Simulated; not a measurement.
# How the conductance of TiC/AlN/NbN changes with thickness, part 6 of 8

Wanted: T(E), the conductance and its decay constant for TiC/AlN/NbN. The lower electrode is TiC rock salt(001), the upper one NbN rock salt(001); the barrier is AlN zinc blende(001) (N and Al faces). In the first transport cell, after relaxation, the nearest pair of electrode and barrier is Ti–N at 2.26 Å, at a slant, at the lower face and N–Al at 3.25 Å, at a slant, at the upper one. All share a net of side 3.087 Å, which strains the lower electrode by +0.8 %, the upper one by -1.2 % and the barrier by -0.8 %, against typed lattice constants near PBE's. The first steps treat the bulk electrodes alone.

PBE DFT, plane waves, PAW files (the session's first sound run).

So far, transmission at the Fermi level (a spin, zone mean): step 5 (transmission over a wide range of energy) 8.2e-4; step 6 (52 atoms, atomic planes in the barrier 4, gap between the …) 0.0156; step 7 (54 atoms, atomic planes in the barrier 6, gap between the …) 0.00237. Also channels of the lower lead: step 5 0.347.

## (9) Conductance, 58 atoms

Level of this step: PBE DFT, plane waves, PAW files; ballistic transmission by layer matching between semi-infinite leads.

System of this step: TiC/AlN/NbN. The cell holds 58 atoms: 12 C, 12 Ti, 17 N, 5 Al and 12 Nb. Its edges and angles: a = 3.087 Å, b = 3.087 Å, c = 76.789 Å, α = 90.0°, β = 90.0°, γ = 90.0°. Regions: left electrode, 24 atoms (12 C and 12 Ti); barrier, 10 atoms (5 N and 5 Al); right electrode, 24 atoms (12 N and 12 Nb). Vacuum lies along c.

Barrier layers are added or taken out in the middle, and the relaxed faces stay.

File input.yaml:

```yaml
crystal:
  lattice:
    - [3.087, 0.0, 0.0]
    - [0.0, 3.087, 0.0]
    - [0.0, 0.0, 76.7894232379]
  atoms:
    - { symbol: C, position: [0.5, 0.5, 0.0911583875] }
    - { symbol: Ti, position: [0.0, 0.0, 0.0911583875] }
    - { symbol: C, position: [0.0, 0.0, 0.1192699864] }
    - { symbol: Ti, position: [0.5, 0.5, 0.1192699864] }
    - { symbol: C, position: [0.5, 0.5, 0.1473815853] }
    - { symbol: Ti, position: [0.0, 0.0, 0.1473815853] }
    - { symbol: C, position: [0.0, 0.0, 0.1754931842] }
    - { symbol: Ti, position: [0.5, 0.5, 0.1754931842] }
    - { symbol: C, position: [0.5, 0.5, 0.2036047831] }
    - { symbol: Ti, position: [0.0, 0.0, 0.2036047831] }
    - { symbol: C, position: [0.0, 0.0, 0.2317163819] }
    - { symbol: Ti, position: [0.5, 0.5, 0.2317163819] }
    - { symbol: C, position: [0.5, 0.5, 0.2598279808] }
    - { symbol: Ti, position: [0.0, 0.0, 0.2598279808] }
    - { symbol: C, position: [0.0, 0.0, 0.2879395797] }
    - { symbol: Ti, position: [0.5, 0.5, 0.2879395797] }
    - { symbol: C, position: [0.5, 0.5, 0.3160511786] }
    - { symbol: Ti, position: [0.0, 0.0, 0.3160511786] }
    - { symbol: C, position: [0.0, 0.0, 0.3441627775] }
    - { symbol: Ti, position: [0.5, 0.5, 0.3441627775] }
    - { symbol: C, position: [0.5, 0.5, 0.3722743764] }
    - { symbol: Ti, position: [0.0, 0.0, 0.3722743764] }
    - { symbol: C, position: [0.0, 0.0, 0.399637975] }
    - { symbol: Ti, position: [0.5, 0.5, 0.4003971692] }
    - { symbol: "N", position: [0.5, 0.0, 0.4218063396] }
    - { symbol: Al, position: [0.5, 0.5, 0.4364551048] }
    - { symbol: "N", position: [0.0, 0.5, 0.4510009421] }
    - { symbol: Al, position: [0.0, 0.0, 0.4654162712] }
    - { symbol: "N", position: [0.5, 0.0, 0.4798983579] }
    - { symbol: Al, position: [0.5, 0.5, 0.4943135123] }
    - { symbol: "N", position: [0.0, 0.5, 0.5087955991] }
    - { symbol: Al, position: [0.0, 0.0, 0.5232107535] }
    - { symbol: "N", position: [0.5, 0.0, 0.5376729504] }
    - { symbol: Al, position: [0.5, 0.5, 0.5526357321] }
    - { symbol: "N", position: [0.0, 0.5, 0.5898984598] }
    - { symbol: Nb, position: [0.5, 0.0, 0.5908547358] }
    - { symbol: "N", position: [0.5, 0.0, 0.6193003305] }
    - { symbol: Nb, position: [0.0, 0.5, 0.6193003305] }
    - { symbol: "N", position: [0.0, 0.5, 0.6482544587] }
    - { symbol: Nb, position: [0.5, 0.0, 0.6482544587] }
    - { symbol: "N", position: [0.5, 0.0, 0.6772085869] }
    - { symbol: Nb, position: [0.0, 0.5, 0.6772085869] }
    - { symbol: "N", position: [0.0, 0.5, 0.7061627151] }
    - { symbol: Nb, position: [0.5, 0.0, 0.7061627151] }
    - { symbol: "N", position: [0.5, 0.0, 0.7351168433] }
    - { symbol: Nb, position: [0.0, 0.5, 0.7351168433] }
    - { symbol: "N", position: [0.0, 0.5, 0.7640709715] }
    - { symbol: Nb, position: [0.5, 0.0, 0.7640709715] }
    - { symbol: "N", position: [0.5, 0.0, 0.7930250997] }
    - { symbol: Nb, position: [0.0, 0.5, 0.7930250997] }
    - { symbol: "N", position: [0.0, 0.5, 0.8219792279] }
    - { symbol: Nb, position: [0.5, 0.0, 0.8219792279] }
    - { symbol: "N", position: [0.5, 0.0, 0.8509333561] }
    - { symbol: Nb, position: [0.0, 0.5, 0.8509333561] }
    - { symbol: "N", position: [0.0, 0.5, 0.8798874843] }
    - { symbol: Nb, position: [0.5, 0.0, 0.8798874843] }
    - { symbol: "N", position: [0.5, 0.0, 0.9088416125] }
    - { symbol: Nb, position: [0.0, 0.5, 0.9088416125] }
kpoints:
  mp_grid: { grid: [10, 10, 1] }
scf:
  occupations: { method: fermi_dirac, width: 0.1 }
  max_iter: 150
hamiltonian:
  xc: pbe
output:
  transmission:
    kmesh: [26, 26]
    e_range: [-0.26, 0.27]
    de: 0.0375
    leads: [[10, 12], [46, 48]]
```

Command:

```bash
dft run input.yaml --threads 4 --pin off --max-ram 12288MiB --backend cpu --events-out ev --progress --plain --runs-dir out
```

Numbers of over 12 decimals in the logs are rounded to 6 here.

Output:

```text
Engine: dft, aarch64-unknown-linux-gnu
Pseudopotentials: kind: paw
Pseudopotential: C, paw, valence charge 4, recommended cutoff 420 eV (normal), C.paw
Pseudopotential: Ti, paw, valence charge 12, recommended cutoff 420 eV (normal), Ti.paw
Pseudopotential: N, paw, valence charge 5, recommended cutoff 420 eV (normal), N.paw
Pseudopotential: Al, paw, valence charge 3, recommended cutoff 420 eV (normal), Al.paw
Pseudopotential: Nb, paw, valence charge 13, recommended cutoff 420 eV (normal), Nb.paw
Functional definition: PBE
  parameter kappa = 0.804
  parameter beta = 0.066725
  exchange = pbe_x(kappa = kappa, mu = beta*pi^2/3)
  correlation = pbe_c(beta = beta)
Crystal: 58 atoms, lattice volume = 731.770 Å³
Basis set: ecut = 420 eV, 14385 PW (Γ)
Bands: 282, of which v1, the nominal top of the filled ones, is band 224 counted from 1 (223 counted from 0)
Symmetry: 4 space group operations
Space group: Pmm2 (ITA 25), of the structure as read, at distance tolerance 9.0e-5 Å
k-points: 36 of 100
Non-local potential: C, projectors of the file, l = 0: 2, l = 1: 2, l = 2: 1
Non-local potential: Ti, projectors of the file, l = 0: 3, l = 1: 2, l = 2: 3, l = 3: 1
Non-local potential: N, projectors of the file, l = 0: 2, l = 1: 2, l = 2: 1
Non-local potential: Al, projectors of the file, l = 0: 2, l = 1: 2, l = 2: 1
Non-local potential: Nb, projectors of the file, l = 0: 3, l = 1: 2, l = 2: 2, l = 3: 1
PAW form: soft (Blöchl's): semilocal exchange-correlation on the pseudo side does not see the compensation charge
PAW one-centre angular grid: C, 110 points (default); XC on 64 Gauss nodes
PAW one-centre angular grid: Ti, 590 points (default); XC on 64 Gauss nodes
PAW one-centre angular grid: N, 110 points (default); XC on 64 Gauss nodes
PAW one-centre angular grid: Al, 110 points (default); XC on 64 Gauss nodes
PAW one-centre angular grid: Nb, 590 points (default); XC on 64 Gauss nodes
Initial density: superposition of atomic densities (neutral atoms: chi_scale 0, normalization atom), corrected by the library's trained network
Initial wavefunctions: pseudopotential atomic-orbital guess
Functional: x = pbe(κ = 0.804, μ = 0.219515), c = pbe(β = 0.066725)
SCF iter   1: F=—  HF=-96899.707248 eV  |F-HF|=—  |Δ(HF+E_count)|=         —  Δρ=1.02e-2  dr2=2.55e2  ethr=1.77e-3  ⟨swp⟩=8.0  Hψ=46607  notcnv=0  defer=2
preconditioner: auto → LDOS  [metal: Δε(μ)=0.010 eV  Ē_g=8.063 eV  σ=0.100 eV  W_gap=0.02  n_scr=208 (ndim 8)  ℏωp=22.0 eV  f_vac=0.141  D(μ)=16.71/eV (n_scr^D=48)  β→1.0]
SCF iter   2: F=—  HF=-96899.273449 eV  |F-HF|=—  |Δ(HF+E_count)|=   4.34e-1  Δρ=3.44e-3  dr2=1.45e0  ethr=1.77e-3  ⟨swp⟩=3.3  Hψ=13394  notcnv=0  defer=34
SCF iter   3: F=—  HF=-96899.269995 eV  |F-HF|=—  |Δ(HF+E_count)|=   3.45e-3  Δρ=2.59e-3  dr2=8.28e-2  ethr=3.23e-4  ⟨swp⟩=2.8  Hψ=14844  notcnv=0  defer=43
SCF iter   4: F=—  HF=-96899.257812 eV  |F-HF|=—  |Δ(HF+E_count)|=   1.22e-2  Δρ=7.84e-4  dr2=9.47e-3  ethr=1.85e-5  ⟨swp⟩=2.5  Hψ=17646  notcnv=0  defer=34
SCF iter   5: F=—  HF=-96899.256748 eV  |F-HF|=—  |Δ(HF+E_count)|=   1.06e-3  Δρ=1.47e-4  dr2=5.80e-4  ethr=2.11e-6  ⟨swp⟩=2.9  Hψ=15856  notcnv=0  defer=31
SCF iter   6: F=—  HF=-96899.256751 eV  |F-HF|=—  |Δ(HF+E_count)|=   2.63e-6  Δρ=6.91e-5  dr2=1.28e-4  ethr=1.29e-7  ⟨swp⟩=2.2  Hψ=14898  notcnv=0  defer=31
SCF iter   7: F=—  HF=-96899.256757 eV  |F-HF|=—  |Δ(HF+E_count)|=   6.84e-6  Δρ=3.36e-5  dr2=4.44e-5  ethr=2.87e-8  ⟨swp⟩=2.1  Hψ=13296  notcnv=0  defer=31
SCF iter   8: F=—  HF=-96899.257639 eV  |F-HF|=—  |Δ(HF+E_count)|=   8.82e-4  Δρ=1.38e-5  dr2=8.28e-6  ethr=9.92e-9  ⟨swp⟩=2.1  Hψ=12823  notcnv=0  defer=26
SCF iter   9: F=—  HF=-96899.257639 eV  |F-HF|=—  |Δ(HF+E_count)|=   1.32e-8  Δρ=4.88e-6  dr2=5.63e-7  ethr=1.85e-9  ⟨swp⟩=2.2  Hψ=13106  notcnv=0  defer=26
SCF iter  10: F=—  HF=-96899.257639 eV  |F-HF|=—  |Δ(HF+E_count)|=   2.58e-8  Δρ=2.36e-6  dr2=1.09e-7  ethr=2.23e-11  ⟨swp⟩=17.0  Hψ=33106  notcnv=0
SCF iter  11: F=-96899.257639 eV  HF=-96899.257639 eV  |F-HF|=3.57e-8  |Δ(HF+E_count)|=   3.48e-9  Δρ=1.35e-6  dr2=4.07e-8  ethr=2.23e-11  ⟨swp⟩=2.1  Hψ=18093  notcnv=0
SCF 1 converged in 11 iterations: F = -96899.257639 eV  dr2 = 4.07e-8
[...]
WARN: the run was ended behind the SCF: a stop after 0 completed steps of the transmission. The result of record stands; what else was asked for is given out only as far as it was finished by then, or is formed of that. The run will not end as completed
SCF converged after 11 iterations
Free energy (F): -96899.257639 eV
Harris-Foulkes:  -96899.257639 eV  (|F-HF|=3.57e-8)
Internal energy: -96898.668719 eV  (E = F + TS)
E sigma→0 (E₀):  -96898.963179 eV
Entropy (-TS):   -0.588920 eV (-10.154 meV/atom)
Fermi energy:    12.737149 eV
--- Per-component energies (eV) ---
  E_band       = -3280.868757
  E_kinetic    = 11453.043598
  E_local      = -441302.145837  (includes V_loc(G=0)·N_el)
  E_nonlocal   = 2627.885030
  E_hartree    = 216947.618829
  E_xc         = -5111.946336
  E_vxc        = -6230.798815  (∫ρ·V_xc dr)
  E_paw        = -55116.513805  (= ΣΔE_a)
  E_vpaw       = -3724.152851  (= ΣTr[D̂ρ^β])
  E_aug_tail   = 0.003481  (compensation charges beyond the density's cutoff)
  E_ewald      = 173603.386323
  E_smearing   = -0.588920  (= −TS)
  E_closure    = -0.000000  (closes the sum)
  Σ components = -96899.257639   (vs F -96899.257639, Δ=0.00e0)
--- Band table (eV; the first three rows and the last of 36) ---
  k-point 0: bands = [... 220 lower, 12.3548, 12.3978, 12.4067, 12.4811, 12.4861, 12.5038, 12.5061, 12.5333, ... 54 higher]
  k-point 1: bands = [... 220 lower, 12.1246, 12.1627, 12.1654, 12.3452, 12.3769, 12.4090, 12.4698, 12.4981, ... 54 higher]
  k-point 2: bands = [... 220 lower, 11.7452, 11.7612, 11.8581, 11.9457, 11.9532, 11.9982, 12.0055, 12.0095, ... 54 higher]
  k-point 35: bands = [... 220 lower, 12.1975, 12.3082, 12.3795, 12.4125, 12.6475, 12.7144, 12.8271, 12.9201, ... 54 higher]
Error: SIGTERM received: cancelled by the caller after 0 completed steps of the transmission, in an analysis behind the self-consistent cycle: that cycle's result was reported, and what else the deck asks for behind it is given out only as far as it was finished by then, or is formed of that: a resume of the run directory makes the rest
```

Wall time 11 min (4 threads of Arm Neoverse V2, shared host); peak memory 7.4 GiB.

The run was cut off at the time limit after its SCF cycle had converged; no result of it is taken.

The program's message: “Error: SIGTERM received: cancelled by the caller after 0 completed steps of the transmission, in an analysis behind the self-consistent cycle: that cycle's result was reported, and what else the deck …”

## (10) Conductance, 60 atoms

System of this step: TiC/AlN/NbN. The cell holds 60 atoms: 12 C, 12 Ti, 18 N, 6 Al and 12 Nb. Its edges and angles: a = 3.087 Å, b = 3.087 Å, c = 79.008 Å, α = 90.0°, β = 90.0°, γ = 90.0°. Regions: left electrode, 24 atoms (12 C and 12 Ti); barrier, 12 atoms (6 N and 6 Al); right electrode, 24 atoms (12 N and 12 Nb). Vacuum lies along c.

Barrier layers are added or taken out in the middle, and the relaxed faces stay.

File input.yaml:

```yaml
crystal:
  lattice:
    - [3.087, 0.0, 0.0]
    - [0.0, 3.087, 0.0]
    - [0.0, 0.0, 79.0084257182]
  atoms:
    - { symbol: C, position: [0.5, 0.5, 0.0885981455] }
    - { symbol: Ti, position: [0.0, 0.0, 0.0885981455] }
    - { symbol: C, position: [0.0, 0.0, 0.1159202121] }
    - { symbol: Ti, position: [0.5, 0.5, 0.1159202121] }
    - { symbol: C, position: [0.5, 0.5, 0.1432422786] }
    - { symbol: Ti, position: [0.0, 0.0, 0.1432422786] }
    - { symbol: C, position: [0.0, 0.0, 0.1705643452] }
    - { symbol: Ti, position: [0.5, 0.5, 0.1705643452] }
    - { symbol: C, position: [0.5, 0.5, 0.1978864117] }
    - { symbol: Ti, position: [0.0, 0.0, 0.1978864117] }
    - { symbol: C, position: [0.0, 0.0, 0.2252084782] }
    - { symbol: Ti, position: [0.5, 0.5, 0.2252084782] }
    - { symbol: C, position: [0.5, 0.5, 0.2525305448] }
    - { symbol: Ti, position: [0.0, 0.0, 0.2525305448] }
    - { symbol: C, position: [0.0, 0.0, 0.2798526113] }
    - { symbol: Ti, position: [0.5, 0.5, 0.2798526113] }
    - { symbol: C, position: [0.5, 0.5, 0.3071746779] }
    - { symbol: Ti, position: [0.0, 0.0, 0.3071746779] }
    - { symbol: C, position: [0.0, 0.0, 0.3344967444] }
    - { symbol: Ti, position: [0.5, 0.5, 0.3344967444] }
    - { symbol: C, position: [0.5, 0.5, 0.361818811] }
    - { symbol: Ti, position: [0.0, 0.0, 0.361818811] }
    - { symbol: C, position: [0.0, 0.0, 0.3884138853] }
    - { symbol: Ti, position: [0.5, 0.5, 0.389151757] }
    - { symbol: "N", position: [0.5, 0.0, 0.4099596371] }
    - { symbol: Al, position: [0.5, 0.5, 0.4241969823] }
    - { symbol: "N", position: [0.0, 0.5, 0.4383342904] }
    - { symbol: Al, position: [0.0, 0.0, 0.4523447557] }
    - { symbol: "N", position: [0.5, 0.0, 0.4664201037] }
    - { symbol: Al, position: [0.5, 0.5, 0.4804303992] }
    - { symbol: "N", position: [0.0, 0.5, 0.4945057472] }
    - { symbol: Al, position: [0.0, 0.0, 0.5085160427] }
    - { symbol: "N", position: [0.5, 0.0, 0.5225913908] }
    - { symbol: Al, position: [0.5, 0.5, 0.5366016863] }
    - { symbol: "N", position: [0.0, 0.5, 0.5506577031] }
    - { symbol: Al, position: [0.0, 0.0, 0.5652002455] }
    - { symbol: "N", position: [0.5, 0.0, 0.6014164255] }
    - { symbol: Nb, position: [0.0, 0.5, 0.6023458438] }
    - { symbol: "N", position: [0.0, 0.5, 0.6299925257] }
    - { symbol: Nb, position: [0.5, 0.0, 0.6299925257] }
    - { symbol: "N", position: [0.5, 0.0, 0.6581334586] }
    - { symbol: Nb, position: [0.0, 0.5, 0.6581334586] }
    - { symbol: "N", position: [0.0, 0.5, 0.6862743915] }
    - { symbol: Nb, position: [0.5, 0.0, 0.6862743915] }
    - { symbol: "N", position: [0.5, 0.0, 0.7144153244] }
    - { symbol: Nb, position: [0.0, 0.5, 0.7144153244] }
    - { symbol: "N", position: [0.0, 0.5, 0.7425562572] }
    - { symbol: Nb, position: [0.5, 0.0, 0.7425562572] }
    - { symbol: "N", position: [0.5, 0.0, 0.7706971901] }
    - { symbol: Nb, position: [0.0, 0.5, 0.7706971901] }
    - { symbol: "N", position: [0.0, 0.5, 0.798838123] }
    - { symbol: Nb, position: [0.5, 0.0, 0.798838123] }
    - { symbol: "N", position: [0.5, 0.0, 0.8269790558] }
    - { symbol: Nb, position: [0.0, 0.5, 0.8269790558] }
    - { symbol: "N", position: [0.0, 0.5, 0.8551199887] }
    - { symbol: Nb, position: [0.5, 0.0, 0.8551199887] }
    - { symbol: "N", position: [0.5, 0.0, 0.8832609216] }
    - { symbol: Nb, position: [0.0, 0.5, 0.8832609216] }
    - { symbol: "N", position: [0.0, 0.5, 0.9114018545] }
    - { symbol: Nb, position: [0.5, 0.0, 0.9114018545] }
kpoints:
  mp_grid: { grid: [10, 10, 1] }
scf:
  occupations: { method: fermi_dirac, width: 0.1 }
  max_iter: 150
hamiltonian:
  xc: pbe
output:
  transmission:
    kmesh: [26, 26]
    e_range: [-0.26, 0.27]
    de: 0.0375
    leads: [[10, 12], [48, 50]]
```

Output:

```text
Engine: dft, aarch64-unknown-linux-gnu
Pseudopotentials: kind: paw
Pseudopotential: C, paw, valence charge 4, recommended cutoff 420 eV (normal), C.paw
Pseudopotential: Ti, paw, valence charge 12, recommended cutoff 420 eV (normal), Ti.paw
Pseudopotential: N, paw, valence charge 5, recommended cutoff 420 eV (normal), N.paw
Pseudopotential: Al, paw, valence charge 3, recommended cutoff 420 eV (normal), Al.paw
Pseudopotential: Nb, paw, valence charge 13, recommended cutoff 420 eV (normal), Nb.paw
Functional definition: PBE
  parameter kappa = 0.804
  parameter beta = 0.066725
  exchange = pbe_x(kappa = kappa, mu = beta*pi^2/3)
  correlation = pbe_c(beta = beta)
Crystal: 60 atoms, lattice volume = 752.916 Å³
Basis set: ecut = 420 eV, 14793 PW (Γ)
Bands: 288, of which v1, the nominal top of the filled ones, is band 228 counted from 1 (227 counted from 0)
Symmetry: 4 space group operations
Space group: Pmm2 (ITA 25), of the structure as read, at distance tolerance 9.1e-5 Å
k-points: 36 of 100
Non-local potential: C, projectors of the file, l = 0: 2, l = 1: 2, l = 2: 1
Non-local potential: Ti, projectors of the file, l = 0: 3, l = 1: 2, l = 2: 3, l = 3: 1
Non-local potential: N, projectors of the file, l = 0: 2, l = 1: 2, l = 2: 1
Non-local potential: Al, projectors of the file, l = 0: 2, l = 1: 2, l = 2: 1
Non-local potential: Nb, projectors of the file, l = 0: 3, l = 1: 2, l = 2: 2, l = 3: 1
PAW form: soft (Blöchl's): semilocal exchange-correlation on the pseudo side does not see the compensation charge
PAW one-centre angular grid: C, 110 points (default); XC on 64 Gauss nodes
PAW one-centre angular grid: Ti, 590 points (default); XC on 64 Gauss nodes
PAW one-centre angular grid: N, 110 points (default); XC on 64 Gauss nodes
PAW one-centre angular grid: Al, 110 points (default); XC on 64 Gauss nodes
PAW one-centre angular grid: Nb, 590 points (default); XC on 64 Gauss nodes
Initial density: superposition of atomic densities (neutral atoms: chi_scale 0, normalization atom), corrected by the library's trained network
Initial wavefunctions: pseudopotential atomic-orbital guess
Functional: x = pbe(κ = 0.804, μ = 0.219515), c = pbe(β = 0.066725)
SCF iter   1: F=—  HF=-97823.928472 eV  |F-HF|=—  |Δ(HF+E_count)|=         —  Δρ=1.02e-2  dr2=2.73e2  ethr=1.77e-3  ⟨swp⟩=8.0  Hψ=48192  notcnv=0  defer=5
preconditioner: auto → LDOS  [metal: Δε(μ)=0.004 eV  Ē_g=8.128 eV  σ=0.100 eV  W_gap=0.01  n_scr=210 (ndim 8)  ℏωp=22.0 eV  f_vac=0.137  D(μ)=16.67/eV (n_scr^D=50)  β→1.0]
SCF iter   2: F=—  HF=-97823.485097 eV  |F-HF|=—  |Δ(HF+E_count)|=   4.43e-1  Δρ=3.46e-3  dr2=1.63e0  ethr=1.77e-3  ⟨swp⟩=3.9  Hψ=14272  notcnv=0  defer=60
SCF iter   3: F=—  HF=-97823.484068 eV  |F-HF|=—  |Δ(HF+E_count)|=   1.03e-3  Δρ=2.69e-3  dr2=1.07e-1  ethr=3.58e-4  ⟨swp⟩=3.7  Hψ=15854  notcnv=0  defer=71
SCF iter   4: F=—  HF=-97823.466475 eV  |F-HF|=—  |Δ(HF+E_count)|=   1.76e-2  Δρ=7.58e-4  dr2=1.07e-2  ethr=2.34e-5  ⟨swp⟩=3.1  Hψ=18918  notcnv=0  defer=48
SCF iter   5: F=—  HF=-97823.465124 eV  |F-HF|=—  |Δ(HF+E_count)|=   1.35e-3  Δρ=1.78e-4  dr2=7.86e-4  ethr=2.35e-6  ⟨swp⟩=2.9  Hψ=16082  notcnv=0  defer=48
SCF iter   6: F=—  HF=-97823.465124 eV  |F-HF|=—  |Δ(HF+E_count)|=   2.20e-7  Δρ=8.93e-5  dr2=1.60e-4  ethr=1.72e-7  ⟨swp⟩=2.9  Hψ=16766  notcnv=0  defer=48
SCF iter   7: F=—  HF=-97823.465117 eV  |F-HF|=—  |Δ(HF+E_count)|=   7.02e-6  Δρ=3.82e-5  dr2=4.66e-5  ethr=3.51e-8  ⟨swp⟩=2.4  Hψ=15602  notcnv=0  defer=48
SCF iter   8: F=—  HF=-97823.466008 eV  |F-HF|=—  |Δ(HF+E_count)|=   8.91e-4  Δρ=1.66e-5  dr2=1.73e-5  ethr=1.02e-8  ⟨swp⟩=2.2  Hψ=13646  notcnv=0  defer=43
SCF iter   9: F=—  HF=-97823.466008 eV  |F-HF|=—  |Δ(HF+E_count)|=   1.52e-7  Δρ=6.35e-6  dr2=1.30e-6  ethr=3.79e-9  ⟨swp⟩=2.1  Hψ=13172  notcnv=0  defer=43
SCF iter  10: F=—  HF=-97823.466008 eV  |F-HF|=—  |Δ(HF+E_count)|=   7.46e-8  Δρ=2.80e-6  dr2=1.94e-7  ethr=2.85e-10  ⟨swp⟩=2.6  Hψ=14619  notcnv=0  defer=43
```

Elapsed: 8.1 min, on 4 threads; peak memory 7.7 GiB.

Residual by cycle:

cycle, log10 residual and a bar from the least value:
```
        1        2.4 ##############################
        2        0.2 #######################
        3       -1.0 ###################
        4       -2.0 ################
        5       -3.1 ############
        6       -3.8 ##########
        7       -4.3 ########
        8       -4.8 ######
        9       -5.9 ###
       10       -6.7
```

The run was cut off at its time limit.

After 10 cycles the residual stands at 1.9e-7.

(Continued in part 7 of 8.)

[Logs are printed without paths, hosts, clocks, repeated set-up lines and the standing remarks that a program may print on its own settings, such as how far it seeks lower states.]

[Hosts, paths, dates, database ids (printed as entryN), source tags and the programs' standing remarks are cut or masked in the printed files.]
